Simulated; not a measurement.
**What other settings do to the phonons of TiCdSe3 (model cell, started as cubic perovskite with Ti in the octahedra)**

Wanted: the effect of changed and faulty phonon settings on TiCdSe3 (model cell, started as cubic perovskite with Ti in the octahedra).

Calculated with an electronic-structure code; DFT PBE, scalar-relativistic, plane waves, PAW.

Report form: the programs' logs are mostly left out.

The structure was built from a prototype and need not be the compound's stable phase.

## 1. The starting structure

The structure is cubic, space group Pm-3m (No. 221). Conventional cell: a = 4.977 Å, b = 4.977 Å, c = 4.977 Å, α = 90.00°, β = 90.00°, γ = 90.00°. Cd has 12 Se at 3.52 Å nearest. Nearest to Ti lie 6 Se at 2.49 Å. Se has 2 Ti at 2.49 Å nearest. Farther neighbours and most contacts between anions are not listed.

Coordinates:

```cif
data_structure
_symmetry_space_group_name_H-M 'Pm-3m'
_symmetry_Int_Tables_number 221
_cell_length_a 4.9774
_cell_length_b 4.9774
_cell_length_c 4.9774
_cell_angle_alpha 90.000
_cell_angle_beta 90.000
_cell_angle_gamma 90.000
_cell_volume 123.31
loop_
_atom_site_label
_atom_site_type_symbol
_atom_site_symmetry_multiplicity
_atom_site_Wyckoff_symbol
_atom_site_fract_x
_atom_site_fract_y
_atom_site_fract_z
_atom_site_occupancy
Cd1 Cd 1 a 0.00000 0.00000 0.00000 1
Ti1 Ti 1 b 0.50000 0.50000 0.50000 1
Se1 Se 3 c 0.50000 0.50000 0.00000 1
```

## 2. Modes at Γ

The cell comes from relaxations at this level that are not shown. The zone centre comes first: it holds the modes that light can see, as far as symmetry allows. No field response is asked, since the mesh shows no gap.

Contents of input.yaml:

```yaml
crystal:
  lattice:
    - [4.9773704866, 0.0, 0.0]
    - [0.0, 4.9773704866, 0.0]
    - [0.0, 0.0, 4.9773704866]
  atoms:
    - { symbol: Cd, position: [0.0, 0.0, 0.0] }
    - { symbol: Ti, position: [0.5, 0.5, 0.5] }
    - { symbol: Se, position: [0.5, 0.5, 0.0] }
    - { symbol: Se, position: [0.5, 0.0, 0.5] }
    - { symbol: Se, position: [0.0, 0.5, 0.5] }
kpoints:
  mp_grid: { grid: [8, 8, 8] }
hamiltonian:
  xc: pbe
scf:
  occupations: { method: methfessel_paxton, width: 0.2 }
output:
  eigenvalues: true
phonons:
  method: dfpt
```

Command:

```sh
$ dft run input.yaml --threads 8 --pin off --max-ram 14336MiB --backend cpu --events-out ev --progress --plain --runs-dir out
```

The job ended after 45 s (8 threads of Arm Neoverse V2, shared host; peak memory 2.5 GiB; 5.6 min of CPU time).

Numbers from this step:

```
volume per atom                                         : 24.66 Å³
gap on the k-mesh                                       : 0 eV
sum-rule residual before enforcement                    : 1.12e-4 eV/Å²
point group                                             : m-3m
highest optical mode at the zone centre (no LO-TO term) : 201.1 cm⁻¹
lowest optical zone-centre mode                         : -125.8 cm⁻¹
```

Patterns of degenerate modes are one choice out of their space. Modes at Γ, with each element's share of the kinetic energy (negative means imaginary):

```csv
mode,frequency (cm⁻¹),symmetry,Cd %,Ti %,Se %
1,-125.8,T1u,2,62,36
2,-125.8,T1u,2,62,36
3,-125.8,T1u,2,62,36
4,-76.7,T2u,0,0,100
5,-76.7,T2u,0,0,100
6,-76.7,T2u,0,0,100
7,-44.5,T1u,69,13,18
8,-44.5,T1u,69,13,18
9,-44.5,T1u,69,13,18
10,0.0,acoustic,28,12,60
11,0.0,acoustic,28,12,60
12,0.0,acoustic,28,12,60
13,201.1,T1u,0,14,86
14,201.1,T1u,0,14,86
15,201.1,T1u,0,14,86
```

Displacements in mode 2 (-125.8 cm⁻¹), the largest set to 1:
```
Cd1  0.00  0.02  0.13
Ti2  0.00  0.13  1.00
Se3  0.00 -0.05  0.05
Se4  0.00  0.01 -0.42
Se5  0.00 -0.05 -0.42
```

Displacements in mode 4 (-76.7 cm⁻¹), the largest set to 1:
```
Cd1  0.00  0.00  0.00
Ti2  0.00  0.00  0.00
Se3 -0.34  1.00  0.00
Se4  0.34  0.00 -0.38
Se5  0.00 -1.00  0.38
```

Before it was imposed, the acoustic sum rule was missed by 1.1e-4 eV/Å². Small misses are needed for a sound result but don't prove that mesh and cutoff are converged. The lowest optical mode is imaginary, 125.8i cm⁻¹, so the energy falls along it.

## 3. Response at finite wavevector

Stability and thermal properties need the whole zone. Linear response on a 2×2×2 q mesh gives force constants as far as a supercell of that size would.

input.yaml, as its differences from that of step 2:

```diff
@@ -21 +21,8 @@
   method: dfpt
+  qmesh: [2, 2, 2]
+  temperatures: { t_max: 1000, t_step: 50 }
+  qpath:
+    path:
+      - [[0.0, 0.0, 0.0], [0.0, 0.5, 0.0], [0.5, 0.5, 0.0], [0.0, 0.0, 0.0], [0.5, 0.5, 0.5], [0.0, 0.5, 0.0]]
+      - [[0.5, 0.5, 0.5], [0.5, 0.5, 0.0]]
+    npoints: 10
```

It took 3.5 min on 8 threads; peak memory 2.2 GiB; 26 min of CPU time.

This step gave:

```
sum-rule residual before enforcement                    : 8.63e-5 eV/Å²
lowest frequency on the path                            : -125.8 cm⁻¹
highest frequency on the path or at a solved wavevector : 250.6 cm⁻¹
lowest mode on the q mesh (acoustic modes at Γ apart)   : -125.8 cm⁻¹
```

Frequencies (cm⁻¹) solved at each irreducible wavevector; negative means imaginary. Frequencies by wavevector, by row:

```csv
q in reciprocal lattice units,star,mode 1,mode 2,mode 3,mode 4,mode 13,mode 14,mode 15
0 0 0,1,-125.8,-125.8,-125.8,-76.7,201.1,201.1,201.1
0 0 -0.5,3,-99.7,-99.7,-75.2,-39.5,209.6,209.9,214
0 -0.5 -0.5,3,-105.6,-55.9,-55.9,-51.8,195.4,221.1,234.3
-0.5 -0.5 -0.5,1,-107.1,-107.1,-107.1,-38,186.1,186.1,250.6
```

Symmetry leaves 4 wavevectors to solve. The lowest mode among them, the acoustic zeros apart, lies at Γ and is imaginary, 125.8i cm⁻¹, so the energy falls along it.

## 4. Test: Anderson mixing at beta 1.5

The change under test: Anderson mixing at beta 1.5. Strong mixing can keep the SCF from settling. Against the base run the input also has no q mesh and a cap on SCF iterations.

input.yaml, the sections that differ from step 3:

```yaml
scf:
  occupations: { method: methfessel_paxton, width: 0.2 }
  max_iter: 80
  mixing: { algorithm: anderson, beta: 1.5, ndim: 1, preconditioner: none }
phonons:
  method: dfpt
# crystal, kpoints, hamiltonian, output: as in step 3
```

It took 0.02 s on 8 threads; peak memory 0.031 GiB.

The program refused the input before any cycle.

The program's message: “Error: invalid value for `scf.mixing.beta`: must be finite and in (0, 1]; got 1.5”

The fault put into the input: mixing far too strong.

## 5. Test: a typed displacement of 0.08 Å

The change under test: a typed displacement of 0.08 Å. A short step drowns in force noise and a long one picks up anharmonic terms. Against the base run the input also has finite displacements, to which this key belongs, in place of linear response, in the unit cell.

input.yaml, as its differences from that of step 4:

```diff
@@ -17,4 +17,2 @@
   occupations: { method: methfessel_paxton, width: 0.2 }
-  max_iter: 80
-  mixing: { algorithm: anderson, beta: 1.5, ndim: 1, preconditioner: none }
 output:
@@ -22,2 +20,4 @@
 phonons:
-  method: dfpt
+  method: fd
+  supercell: [1, 1, 1]
+  amplitude: 0.08
```

Wall time 60 s (8 threads); peak memory 1 GiB.

Numbers from this step:

* sum-rule residual before enforcement: 0.006762 eV/Å²
* highest optical mode at the zone centre (no LO-TO term): 201.2 cm⁻¹
* lowest optical zone-centre mode: -125.7 cm⁻¹

Patterns of degenerate modes are one choice out of their space. The modes at Γ (shares of kinetic energy by element, %) (negative means imaginary):

```csv
mode,frequency (cm⁻¹),symmetry,Cd %,Ti %,Se %
1,-125.7,T1u,2,62,36
2,-125.7,T1u,2,62,36
3,-125.7,T1u,2,62,36
4,-76.7,T2u,0,0,100
5,-76.7,T2u,0,0,100
6,-76.7,T2u,0,0,100
7,-44.5,T1u,69,13,18
8,-44.5,T1u,69,13,18
9,-44.5,T1u,69,13,18
10,0.0,acoustic,28,12,60
11,0.0,acoustic,28,12,60
12,0.0,acoustic,28,12,60
13,201.2,T1u,0,14,86
14,201.2,T1u,0,14,86
15,201.2,T1u,0,14,86
```

With finite displacements and a typed displacement of 0.08 Å in place of linear response, the modes at Γ move by up to 0.1 cm⁻¹. The program judged the typed step too long and went on with 0.02 Å, as its log says.

## 6. Results

| Item | Value |
| --- | --- |
| highest optical mode at the zone centre (no LO-TO term), base | 201 cm⁻¹ |
| lowest optical zone-centre mode, base | -126 cm⁻¹ |
| highest optical mode at the zone centre (no LO-TO term), a typed displacement of 0.08 Å | 201 cm⁻¹ |
| lowest optical zone-centre mode, a typed displacement of 0.08 Å | -126 cm⁻¹ |

In words: With Anderson mixing at beta 1.5 the run was refused at the start: mixing far too strong. With finite displacements and a typed displacement of 0.08 Å in place of linear response, the modes at Γ move by up to 0.1 cm⁻¹. The program judged the typed step too long and went on with 0.02 Å, as its log says. The base run itself has imaginary modes: it ran to its end, but the structure is not a minimum. With no gap, or one that is small against the smearing, the frequencies hang on the k mesh and the smearing, most of all near Kohn anomalies. The starting cell was built on a prototype and not taken from a measurement, so the phase need not exist. These are harmonic frequencies at zero temperature: anharmonic shifts, linewidths and thermal expansion are left out.

[Logs are printed without paths, hosts, clocks, repeated set-up lines and the standing remarks that a program may print on its own settings, such as how far it seeks lower states.]

[Hosts, paths, dates, database ids (printed as entryN), source tags and the programs' standing remarks are cut or masked in the printed files.]
